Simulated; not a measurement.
**Sn wire along [110], 6 atoms a period, H-terminated: bands under strain**

Wanted: the relaxed geometry and the bands of the Sn wire along [110], 6 atoms a period, H-terminated.

Main program and level: unnamed code; DFT PBE, plane waves, PAW; relaxation of a wire's period, in the first sound run; inputs show where later runs differ.

### Step 1. The starting structure

The cell holds 14 atoms: 6 Sn and 8 H. Cell: a = 13.808 Å, b = 14.360 Å, c = 4.702 Å, α = 90.0°, β = 90.0°, γ = 90.0°. Vacuum lies along a and b. The structure's axis is c.

### Step 2. Relaxation of atoms and period

Band widths follow the bond lengths, so the wire is relaxed first. The atoms and the third cell vector are free; the box across stays fixed as vacuum. A Fermi-Dirac smearing is set since the result may be a metal. The pressure printed is a third of the stress's trace over the whole box, vacuum included; only the stress along the axis is relaxed.

Input file input.yaml:

```yaml
crystal:
  lattice:
    - [13.808, 0.0, 0.0]
    - [0.0, 14.36, 0.0]
    - [0.0, 0.0, 4.7022600949]
  atoms:
    - { symbol: Sn, position: [0.439807573, 0.663727654, 0.0] }
    - { symbol: H, position: [0.512979863, 0.763231067, 0.0] }
    - { symbol: Sn, position: [0.56020879, 0.499999935, 0.0] }
    - { symbol: H, position: [0.246234067, 0.236768802, 0.5] }
    - { symbol: H, position: [0.246234067, 0.435775629, 0.5] }
    - { symbol: H, position: [0.246234067, 0.763231067, 0.5] }
    - { symbol: H, position: [0.246234067, 0.564224241, 0.5] }
    - { symbol: Sn, position: [0.319406357, 0.336272216, 0.5] }
    - { symbol: Sn, position: [0.319406357, 0.663727654, 0.5] }
    - { symbol: Sn, position: [0.680610007, 0.499999935, 0.5] }
    - { symbol: H, position: [0.753782296, 0.400496521, 0.5] }
    - { symbol: H, position: [0.753782296, 0.599503348, 0.5] }
    - { symbol: Sn, position: [0.439807573, 0.336272216, 0.0] }
    - { symbol: H, position: [0.512979863, 0.236768802, 0.0] }
kpoints:
  mp_grid: { grid: [1, 1, 18] }
scf:
  occupations: { method: fermi_dirac, width: 0.05 }
hamiltonian:
  xc: pbe
relax:
  cell: { fix: [a, b, alpha, beta, gamma] }
  max_steps: 45
  f_tol: 0.03
```

Run with:

```console
$ dft run input.yaml --threads 4 --pin off --max-ram 16384MiB --backend cpu --events-out ev --progress --plain --runs-dir out
```

Numbers of over 12 decimals in the logs are rounded to 6 here.

What it wrote:

```text
Engine: dft, x86_64-unknown-linux-gnu
Pseudopotentials: kind: paw
Pseudopotential: Sn, paw, valence charge 14, recommended cutoff 420 eV (normal), Sn.paw
Pseudopotential: H, paw, valence charge 1, recommended cutoff 420 eV (normal), H.paw
Functional definition: PBE
  parameter kappa = 0.804
  parameter beta = 0.066725
  exchange = pbe_x(kappa = kappa, mu = beta*pi^2/3)
  correlation = pbe_c(beta = beta)
Crystal: 14 atoms, lattice volume = 932.378 Å³
Basis set: ecut = 420 eV, 18191 PW (Γ), exchange–correlation on 192×192×64 points (8 copies of the dense FFT grid, shifted against one another)
Bands: 60, of which v1, the nominal top of the filled ones, is band 46 counted from 1 (45 counted from 0)
Symmetry: 4 space group operations
Space group: Pmm2 (ITA 25), of the structure as read, at distance tolerance 9.8e-5 Å
k-points: 10 of 18
Non-local potential: Sn, projectors of the file, l = 0: 2, l = 1: 2, l = 2: 2, l = 3: 2
Non-local potential: H, projectors of the file, l = 0: 2, l = 1: 1
PAW form: soft (Blöchl's): semilocal exchange-correlation on the pseudo side does not see the compensation charge
PAW one-centre angular grid: Sn, 590 points (default); XC on 64 Gauss nodes
PAW one-centre angular grid: H, 110 points (default); XC on 64 Gauss nodes
Initial density: superposition of atomic densities (neutral atoms: chi_scale 0, normalization atom), corrected by the library's trained network
Initial wavefunctions: pseudopotential atomic-orbital guess
Functional: x = pbe(κ = 0.804, μ = 0.219515), c = pbe(β = 0.066725)
SCF iter   1: F=—  HF=-36268.840773 eV  |F-HF|=—  |Δ(HF+E_count)|=         —  Δρ=1.02e-3  dr2=1.83e-2  ethr=1.77e-3  ⟨swp⟩=9.3  Hψ=2947  notcnv=0  defer=12
preconditioner: auto → Resta (q_TF=auto, 1.855 Å⁻¹)  ε∞=1.8  [insulator: Δε(μ)=1.409 eV  Ē_g=7.879 eV  σ=0.050 eV  W_gap=1.00  n_scr=102 (ndim 8)  ℏωp=6.9 eV  f_vac=0.650  D(μ)=0.00/eV (n_scr^D=0)  ε∞_Penn≈1.8  vacuum switching on, ρ_ref=4.5e-3 e/Å³]
SCF iter   2: F=—  HF=-36268.844463 eV  |F-HF|=—  |Δ(HF+E_count)|=   3.69e-3  Δρ=4.42e-4  dr2=3.08e-3  ethr=1.99e-5  ⟨swp⟩=2.8  Hψ=1290  notcnv=0  defer=73
SCF iter   3: F=—  HF=-36268.846404 eV  |F-HF|=—  |Δ(HF+E_count)|=   1.94e-3  Δρ=1.33e-4  dr2=3.97e-4  ethr=3.34e-6  ⟨swp⟩=2.0  Hψ=707  notcnv=0  defer=73
SCF iter   4: F=—  HF=-36268.846641 eV  |F-HF|=—  |Δ(HF+E_count)|=   2.37e-4  Δρ=5.14e-5  dr2=7.35e-5  ethr=4.32e-7  ⟨swp⟩=3.0  Hψ=1023  notcnv=0  defer=73
SCF iter   5: F=—  HF=-36268.846759 eV  |F-HF|=—  |Δ(HF+E_count)|=   1.18e-4  Δρ=1.95e-5  dr2=8.21e-6  ethr=7.99e-8  ⟨swp⟩=3.0  Hψ=1012  notcnv=0  defer=73
SCF iter   6: F=—  HF=-36268.846762 eV  |F-HF|=—  |Δ(HF+E_count)|=   2.66e-6  Δρ=6.19e-6  dr2=5.90e-7  ethr=8.93e-9  ⟨swp⟩=2.1  Hψ=716  notcnv=0  defer=73
SCF iter   7: F=-36268.846763 eV  HF=-36268.846763 eV  |F-HF|=3.83e-8  |Δ(HF+E_count)|=   8.76e-7  Δρ=1.94e-6  dr2=9.42e-8  ethr=1.09e-10  ⟨swp⟩=5.4  Hψ=1994  notcnv=0
SCF 1 converged in 7 iterations: F = -36268.846763 eV  dr2 = 9.42e-8
  greatest PAW one-centre occupation: 0.990 electrons in one spin orbital (limit 2), on the Sn atom at site 9 (counted from 0), in its partial waves of l = 2
relax step   1: F+E_penalty+E_count = -36268.84676260 eV  Δ(F+E_penalty+E_count) = +0.000e0 eV  max|allowed force component| = 2.928e-1 eV/Å  Δτ_max = 0.0000 Å  P = -0.387 GPa  Ω = 932.378 Å³  fix = [a, b, alpha, beta, gamma]  reactions: a -0.476, b -0.395 GPa  (7 SCF iters, dr2 threshold 1.00e-7 eV, accepted)
Crystal: 14 atoms, lattice volume = 929.688 Å³
Basis set: ecut = 420 eV, 18119 PW (Γ), exchange–correlation on 192×192×64 points (8 copies of the dense FFT grid, shifted against one another)
Initial density: handed on by an earlier stage of this run
Initial wavefunctions: those handed on with the density
iter 1 solved again at ethr=3.32e-4 eV; its pass at ethr=3.10e-3 eV (dr2=3.05e-1 eV) is discarded
SCF iter   1: F=—  HF=-36268.863044 eV  |F-HF|=—  |Δ(HF+E_count)|=         —  Δρ=6.81e-3  dr2=3.07e-1  ethr=3.32e-4  ⟨swp⟩=3.5  Hψ=3162  notcnv=0
preconditioner: auto → Resta (q_TF=auto, 1.856 Å⁻¹)  ε∞=1.7  [insulator: Δε(μ)=1.590 eV  Ē_g=8.128 eV  σ=0.050 eV  W_gap=1.00  n_scr=102 (ndim 8)  ℏωp=6.9 eV  f_vac=0.656  D(μ)=0.00/eV (n_scr^D=0)  ε∞_Penn≈1.7  vacuum switching on, ρ_ref=4.8e-3 e/Å³]
SCF iter   2: F=—  HF=-36268.803375 eV  |F-HF|=—  |Δ(HF+E_count)|=   5.97e-2  Δρ=3.49e-3  dr2=6.99e-2  ethr=3.32e-4  ⟨swp⟩=4.2  Hψ=932  notcnv=0
SCF iter   3: F=—  HF=-36268.797069 eV  |F-HF|=—  |Δ(HF+E_count)|=   6.31e-3  Δρ=6.22e-4  dr2=2.14e-2  ethr=7.60e-5  ⟨swp⟩=4.5  Hψ=1040  notcnv=0  defer=1
SCF iter   4: F=—  HF=-36268.792203 eV  |F-HF|=—  |Δ(HF+E_count)|=   4.87e-3  Δρ=1.52e-4  dr2=2.98e-4  ethr=2.33e-5  ⟨swp⟩=2.9  Hψ=781  notcnv=0  defer=44
SCF iter   5: F=—  HF=-36268.792386 eV  |F-HF|=—  |Δ(HF+E_count)|=   1.82e-4  Δρ=4.76e-5  dr2=2.62e-5  ethr=3.24e-7  ⟨swp⟩=2.0  Hψ=690  notcnv=0  defer=44
SCF iter   6: F=—  HF=-36268.792402 eV  |F-HF|=—  |Δ(HF+E_count)|=   1.62e-5  Δρ=1.49e-5  dr2=5.50e-6  ethr=2.85e-8  ⟨swp⟩=3.0  Hψ=994  notcnv=0  defer=44
SCF iter   7: F=-36268.792402 eV  HF=-36268.792402 eV  |F-HF|=3.47e-7  |Δ(HF+E_count)|=   8.88e-8  Δρ=5.18e-6  dr2=6.76e-7  ethr=1.52e-9  ⟨swp⟩=5.6  Hψ=1970  notcnv=0
SCF 2 converged in 7 iterations: F = -36268.792402 eV  dr2 = 6.76e-7
relax step   2: F+E_penalty+E_count = -36268.79240154 eV  Δ(F+E_penalty+E_count) = +5.436e-2 eV  max|allowed force component| = 8.600e-1 eV/Å  Δτ_max = 0.1947 Å  P = +0.332 GPa  Ω = 929.688 Å³  energy of the carried Pulay correction = +3.639e-4 eV  fix = [a, b, alpha, beta, gamma]  (7 SCF iters, dr2 threshold 1.40e-6 eV, rejected (line search))
Crystal: 14 atoms, lattice volume = 931.720 Å³
Basis set: ecut = 420 eV, 18167 PW (Γ), exchange–correlation on 192×192×64 points (8 copies of the dense FFT grid, shifted against one another)
iter 1 solved again at ethr=1.43e-4 eV; its pass at ethr=3.10e-3 eV (dr2=1.31e-1 eV) is discarded
SCF iter   1: F=—  HF=-36268.989206 eV  |F-HF|=—  |Δ(HF+E_count)|=         —  Δρ=4.42e-3  dr2=1.31e-1  ethr=1.43e-4  ⟨swp⟩=3.4  Hψ=2918  notcnv=0  defer=1
preconditioner: auto → Resta (q_TF=auto, 1.855 Å⁻¹)  ε∞=1.7  [insulator: Δε(μ)=1.487 eV  Ē_g=7.961 eV  σ=0.050 eV  W_gap=1.00  n_scr=102 (ndim 8)  ℏωp=6.9 eV  f_vac=0.649  D(μ)=0.00/eV (n_scr^D=0)  ε∞_Penn≈1.7  vacuum switching on, ρ_ref=4.6e-3 e/Å³]
SCF iter   2: F=—  HF=-36268.957464 eV  |F-HF|=—  |Δ(HF+E_count)|=   3.17e-2  Δρ=2.17e-3  dr2=2.63e-2  ethr=1.42e-4  ⟨swp⟩=4.2  Hψ=867  notcnv=0
SCF iter   3: F=—  HF=-36268.953609 eV  |F-HF|=—  |Δ(HF+E_count)|=   3.85e-3  Δρ=4.23e-4  dr2=6.94e-3  ethr=2.86e-5  ⟨swp⟩=2.6  Hψ=910  notcnv=0
[...]
relax step   4: F+E_penalty+E_count = -36268.97293622 eV  Δ(F+E_penalty+E_count) = -2.065e-2 eV  max|allowed force component| = 7.114e-2 eV/Å  Δτ_max = 0.0812 Å  P = -0.008 GPa  Ω = 932.335 Å³  energy of the carried Pulay correction = +5.752e-6 eV  fix = [a, b, alpha, beta, gamma]  reactions: a -0.023, b -0.007 GPa  (6 SCF iters, dr2 threshold 7.77e-7 eV, accepted)
[...]
relax step   5: F+E_penalty+E_count = -36268.98656930 eV  Δ(F+E_penalty+E_count) = -1.363e-2 eV  max|allowed force component| = 7.678e-2 eV/Å  Δτ_max = 0.0898 Å  P = +0.029 GPa  Ω = 933.012 Å³  energy of the carried Pulay correction = -8.562e-5 eV  fix = [a, b, alpha, beta, gamma]  reactions: a +0.029, b +0.027 GPa  (7 SCF iters, dr2 threshold 3.16e-7 eV, accepted)
[...]
relax step   6: F+E_penalty+E_count = -36268.99523682 eV  Δ(F+E_penalty+E_count) = -8.668e-3 eV  max|allowed force component| = 3.683e-2 eV/Å  Δτ_max = 0.1278 Å  P = -0.008 GPa  Ω = 933.311 Å³  energy of the carried Pulay correction = -1.261e-4 eV  fix = [a, b, alpha, beta, gamma]  reactions: a -0.002, b -0.027 GPa  (7 SCF iters, dr2 threshold 3.68e-7 eV, accepted)
[...]
relax step   7: F+E_penalty+E_count = -36268.99732070 eV  Δ(F+E_penalty+E_count) = -2.084e-3 eV  max|allowed force component| = 9.311e-3 eV/Å  Δτ_max = 0.0412 Å  P = +0.002 GPa  Ω = 932.908 Å³  energy of the carried Pulay correction = -7.169e-5 eV  fix = [a, b, alpha, beta, gamma]  reactions: a -0.002, b +0.006 GPa  (6 SCF iters, dr2 threshold 8.48e-8 eV, accepted)
[...]
relax step   8: F+E_penalty+E_count = -36268.99809911 eV  Δ(F+E_penalty+E_count) = -7.784e-4 eV  max|allowed force component| = 3.547e-2 eV/Å  Δτ_max = 0.0796 Å  P = -0.010 GPa  Ω = 932.842 Å³  energy of the carried Pulay correction = -6.279e-5 eV  fix = [a, b, alpha, beta, gamma]  reactions: a -0.017, b -0.011 GPa  (10 SCF iters, accepted)
[...]
relax step   9: F+E_penalty+E_count = -36268.99821855 eV  Δ(F+E_penalty+E_count) = -1.194e-4 eV  max|allowed force component| = 2.130e-2 eV/Å  Δτ_max = 0.0186 Å  P = -0.006 GPa  Ω = 932.943 Å³  energy of the carried Pulay correction = -7.632e-5 eV  fix = [a, b, alpha, beta, gamma]  reactions: a -0.002, b -0.016 GPa  (6 SCF iters, dr2 threshold 7.86e-8 eV, accepted)
Initial wavefunctions: pseudopotential atomic-orbital guess (no wavefunctions were taken with the density)
iter 1 solved again at ethr=3.18e-7 eV; its pass at ethr=3.10e-3 eV (dr2=2.92e-4 eV) is discarded
SCF iter   1: F=—  HF=-36268.997970 eV  |F-HF|=—  |Δ(HF+E_count)|=         —  Δρ=8.82e-6  dr2=2.94e-8  ethr=3.18e-7  ⟨swp⟩=4.8  Hψ=4832  notcnv=0
eigensolver tolerance schedule: the retry pair's looser diagonalisation over-reported the residual by 9925.59 of it (diagonalisation noise at an unbounded share of the residual, at the tolerance the schedule requests for it); recorded, not acted on — ethr = c·dr2/N_el stays at c = 1.0e-1
SCF iter   2: F=—  HF=-36268.998217 eV  |F-HF|=—  |Δ(HF+E_count)|=   2.47e-4  Δρ=4.41e-6  dr2=7.28e-9  ethr=3.20e-11  ⟨swp⟩=3.7  Hψ=1404  notcnv=0
SCF iter   3: F=—  HF=-36268.998273 eV  |F-HF|=—  |Δ(HF+E_count)|=   5.59e-5  Δρ=1.40e-6  dr2=1.44e-9  ethr=7.91e-12  ⟨swp⟩=3.0  Hψ=855  notcnv=0
SCF iter   4: F=—  HF=-36268.998283 eV  |F-HF|=—  |Δ(HF+E_count)|=   1.03e-5  Δρ=1.28e-7  dr2=3.14e-10  ethr=1.56e-12  ⟨swp⟩=4.0  Hψ=1275  notcnv=0
SCF iter   5: F=-36268.998283 eV  HF=-36268.998283 eV  |F-HF|=2.73e-8  |Δ(HF+E_count)|=   4.42e-8  Δρ=4.91e-8  dr2=2.01e-11  ethr=1.00e-12  ⟨swp⟩=5.5  Hψ=1849  notcnv=0
SCF 10 converged in 5 iterations: F = -36268.998283 eV  dr2 = 2.01e-11
relax step  10: F+E_penalty+E_count = -36268.99828337 eV  Δ(F+E_penalty+E_count) = -6.482e-5 eV  max|allowed force component| = 2.130e-2 eV/Å  Δτ_max = 0.0000 Å  P = -0.006 GPa  Ω = 932.943 Å³  fix = [a, b, alpha, beta, gamma]  reactions: a -0.002, b -0.016 GPa  stress off target by 2.52e-4 GPa on what of the cell is left free  SCF on the basis re-selected at this cell (its energy is not comparable with the rows above)  (5 SCF iters)
basis re-selected at this cell: Δ(F+E_penalty+E_count) = -6.482e-5 eV, ΔP = +0.001 GPa vs the last step (what re-selecting the basis moved, of the pressure what is left beyond the Pulay correction that the steps carried, after the strain that the cell walked since its last selection, with what the two solves' SCF thresholds leave and, on support functions, any second-order correction that the steps lacked; it is no m [...]
SCF converged after 5 iterations
Free energy (F): -36268.998283 eV
Harris-Foulkes:  -36268.998283 eV  (|F-HF|=2.73e-8)
Internal energy: -36268.998283 eV  (E = F + TS)
E sigma→0 (E₀):  -36268.998283 eV
Entropy (-TS):   -0.000000 eV (-0.000 meV/atom)
Fermi energy:    -1.534744 eV
--- Per-component energies (eV) ---
  E_band       = -1575.724961
  E_kinetic    = 1223.555374
  E_local      = -25357.579181  (includes V_loc(G=0)·N_el)
  E_nonlocal   = -178.270846
  E_hartree    = 12778.957699
  E_xc         = -2355.592981
  E_vxc        = -655.122509  (∫ρ·V_xc dr)
  E_paw        = -24840.079530  (= ΣΔE_a)
  E_vpaw       = -2166.213966  (= ΣTr[D̂ρ^β])
  E_aug_tail   = -0.009070  (compensation charges beyond the density's cutoff)
  E_ewald      = 2460.020251
  E_smearing   = -0.000000  (= −TS)
  E_closure    = 0.000000  (closes the sum)
  Σ components = -36268.998283   (vs F -36268.998283, Δ=0.00e0)
--- Forces (eV/Å), atoms counted from 1 ---
  atom   1  Sn    -0.00079599     0.00763087     0.00000000
  atom   2  H     -0.00026914    -0.00085476    -0.00000000
  atom   3  Sn     0.00263671     0.00000000     0.00000000
  atom   4  H     -0.00141243     0.02130214     0.00000000
  atom   5  H      0.00148132    -0.01856941    -0.00000000
  atom   6  H     -0.00141243    -0.02130214    -0.00000000
  atom   7  H      0.00148132     0.01856941     0.00000000
  atom   8  Sn     0.00164580    -0.00057095    -0.00000000
  atom   9  Sn     0.00164580     0.00057095     0.00000000
  atom  10  Sn    -0.00995981     0.00000000     0.00000000
  atom  11  H      0.00301189     0.00432114     0.00000000
  atom  12  H      0.00301189    -0.00432114    -0.00000000
  atom  13  Sn    -0.00079599    -0.00763087    -0.00000000
  atom  14  H     -0.00026914     0.00085476     0.00000000
  max |Σ_I F_I| component: 2.13e-7 eV/Å
--- Stress (GPa, compression-positive) ---
       -0.001633      -0.000000       0.000000
       -0.000000      -0.016246      -0.000000
        0.000000      -0.000000       0.000252
  P = ⅓ Tr σ = -0.0059 GPa (-0.059 kbar)
--- Relaxed structure (9 steps of the walk, 8 accepted, 1 SCFs on fresh bases) ---
  F+E_penalty+E_count = -36268.99828337 eV   max|allowed force component| = 2.130e-2 eV/Å   (the final SCF, on the basis selected at the relaxed cell)
  cell:  # Å, volume = 932.9427 Å³
    - [13.808, 0, 0]
    - [0, 14.36, 0]
    - [0, 0, 4.705110]
  atoms:
    - { symbol: Sn, position: [0.437696, 0.663981, 0] }
    - { symbol: H, position: [0.519363, 0.756062, -1.2153614767288598e-18] }
    - { symbol: Sn, position: [0.552328, 0.5, 0] }
    - { symbol: H, position: [0.265711, 0.212080, 0.500000] }
    - { symbol: H, position: [0.237402, 0.404287, 0.500000] }
    - { symbol: H, position: [0.265711, 0.787920, 0.500000] }
    - { symbol: H, position: [0.237402, 0.595713, 0.500000] }
    - { symbol: Sn, position: [0.325308, 0.318355, 0.500000] }
    - { symbol: Sn, position: [0.325308, 0.681645, 0.500000] }
    - { symbol: Sn, position: [0.668188, 0.5, 0.500000] }
    - { symbol: H, position: [0.743117, 0.403120, 0.500000] }
    - { symbol: H, position: [0.743117, 0.596880, 0.500000] }
    - { symbol: Sn, position: [0.437696, 0.336019, 0] }
    - { symbol: H, position: [0.519363, 0.243938, 1.2153614767288575e-18] }
```

Wall time 96 s (4 threads of Intel Xeon Platinum 8259CL at 2.50GHz (Skylake/Cascade Lake), shared host); peak memory 1.6 GiB; 6 min of CPU time.

Step by step:

```tsv
step	energy less that of the first step (eV)	largest force component (eV/Å)	pressure (GPa)	volume (Å³)
1	0.0000	0.2928	-0.39	932.38
2	0.0544	0.8600	0.33	929.69
3	-0.1055	0.1115	-0.10	931.72
4	-0.1262	0.0711	-0.01	932.34
5	-0.1398	0.0768	0.03	933.01
6	-0.1485	0.0368	-0.01	933.31
7	-0.1506	0.0093	0.00	932.91
8	-0.1513	0.0355	-0.01	932.84
9	-0.1515	0.0213	-0.01	932.94
10*	-0.1515	0.0213	-0.01	932.94
```

Relaxation steps marked * repeat the geometry before them on a plane-wave basis chosen anew for their cell, so energy and pressure can jump there. Relaxation step 2 was tried and not accepted.

The run keeps the 4 symmetry operations that it works with, so distortions that break them were not tested.

```tsv
cell as run	before	after	change
c (Å)	4.702	4.705	+0.1 %
```

The atoms that moved most (Å, along periodic axes as changes of fractional coordinates times the final cell, across vacuum about the mean position):

```tsv
atom	dx	dy	dz	length
H5	-0.122	-0.452	0.000	0.468
H7	-0.122	0.452	0.000	0.468
H6	0.269	0.355	0.000	0.445
H4	0.269	-0.355	0.000	0.445
Sn8	0.081	-0.257	0.000	0.270
Sn9	0.081	0.257	0.000	0.270
Sn10	-0.172	0.000	0.000	0.172
H11	-0.147	0.038	0.000	0.152
```

Numbers from this step:

- cell length along the wire: 4.705 Å

The cell's length comes to 4.705 Å with spin left out.

(Continued in part 2 of 3.)

[Logs are printed without paths, hosts, clocks, repeated set-up lines and the standing remarks that a program may print on its own settings, such as how far it seeks lower states.]

[Hosts, paths, dates, database ids (printed as entryN), source tags and the programs' standing remarks are cut or masked in the printed files.]
